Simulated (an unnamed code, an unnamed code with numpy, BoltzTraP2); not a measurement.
# LiTlI2 (invented, alpha-NaFeO2 type): Seebeck coefficient, 900 K against p-type doping, fitted and tested on a withheld row

System: LiTlI2 (invented, alpha-NaFeO2 type), 1 Li, 1 Tl and 2 I in the cell, space group R-3m. Cell as run: a = 8.188, b = 8.188, c = 8.188 Å, angles 31.2, 31.2, 31.2°, 4 atoms. From the study “Band extrema and thermoelectric coefficients of LiTlI2 (invented, alpha-NaFeO2 type)”.

Method: DFT PBEsol, scalar-relativistic, plane waves, PAW (unnamed code). Settings shared by all rows: cutoff 420 eV. Semilocal functionals usually give gaps that are too small, and light masses that are too light along with them. Spin–orbit coupling is left out, which can shift and split bands of the heavier elements. The structure was built on a prototype and is not known to exist; its stability against other structures was not tested.

Boltzmann transport in rigid bands with a constant relaxation time, without phonon drag. Mean of the diagonal.

Results; the value marked ? is withheld:

| p-type doping (cm⁻³) | Seebeck coefficient, 900 K (μV/K) |
| --- | --- |
| 1.000e17 | 758.7 |
| 1.000e18 | ? |
| 3.000e18 | 466.6 |
| 1.000e19 | 364.1 |
| 3.000e19 | 272.8 |
| 1.000e20 | 180.7 |
| 3.000e20 | 114.9 |
| 1.000e21 | 83.3 |

Q: Fit the rows given and predict the Seebeck coefficient, 900 K at p-type doping = 1.000e18 cm⁻³.

**Law.** For a non-degenerate semiconductor the Seebeck coefficient moves by (k/e) ln 10 = 198 μV/K for each decade of carriers, a straight line in log10 n. Only rows with |S| over 200 μV/K (a picked bound, near the onset of degeneracy) and past any maximum of |S| are used. In symbols, S = c0 + c1 log10 n, with Seebeck coefficient, 900 K in μV/K.

**Fit.** Least squares on 4 rows: the means are 18.4885 for log10 n and 465.55 for the value; the sums about the means are Sxx = 3.45453 and Sxy = -678.791. So c1 = Sxy/Sxx = -196.493 and c0 = 465.55 − c1 × 18.4885 = 4098.41.

| p-type doping (cm⁻³) | log10 n | computed | fit | computed − fit |
| --- | --- | --- | --- | --- |
| 1.000e17 | 17 | 758.7 | 758.03 | 0.67 |
| 3.000e18 | 18.477 | 466.6 | 467.81 | -1.21 |
| 1.000e19 | 19 | 364.1 | 365.04 | -0.94 |
| 3.000e19 | 19.477 | 272.8 | 271.32 | 1.48 |

The slope is -196 μV/K a decade, 99 % of the non-degenerate 198.

**Prediction.** At p-type doping = 1.000e18 cm⁻³, log10 n = 18, so the law predicts 561.54 μV/K. The computed value is 560.9 μV/K, 0.64 below the prediction (0.1 % of it). The row lies between fitted rows, so this is an interpolation. The miss is smaller than the rms residual of the fit, 1.12.

Wall times in the study that this comes from, which may hold more runs than are used here (unnamed code, PBEsol, LiTlI2, 4 atoms, cutoff 420 eV), all on 2 threads of AMD EPYC 9R45 (Zen 5), shared host:

| run | k-mesh | dense mesh | runs | wall time |
| --- | --- | --- | --- | --- |
| SCF | 6×6×6 | – | 1 | 1.7 s |
| cell relaxation | 6×6×6 | – | 1 | 11 s |
| cell relaxation | 9×9×9 | – | 2 | 16 to 17 s each |
| SCF | 9×9×9 | – | 1 | 3.6 s |
| SCF, dense-mesh levels and bands, from a saved state | 9×9×9 | 18×18×18 | 1 | 23 s |
| SCF and states at listed k-points, from a saved state | 9×9×9 | – | 1 | 8.7 s |

[Hosts, paths, dates, database ids (printed as entryN), source tags and the programs' standing remarks are cut or masked in the printed files.]
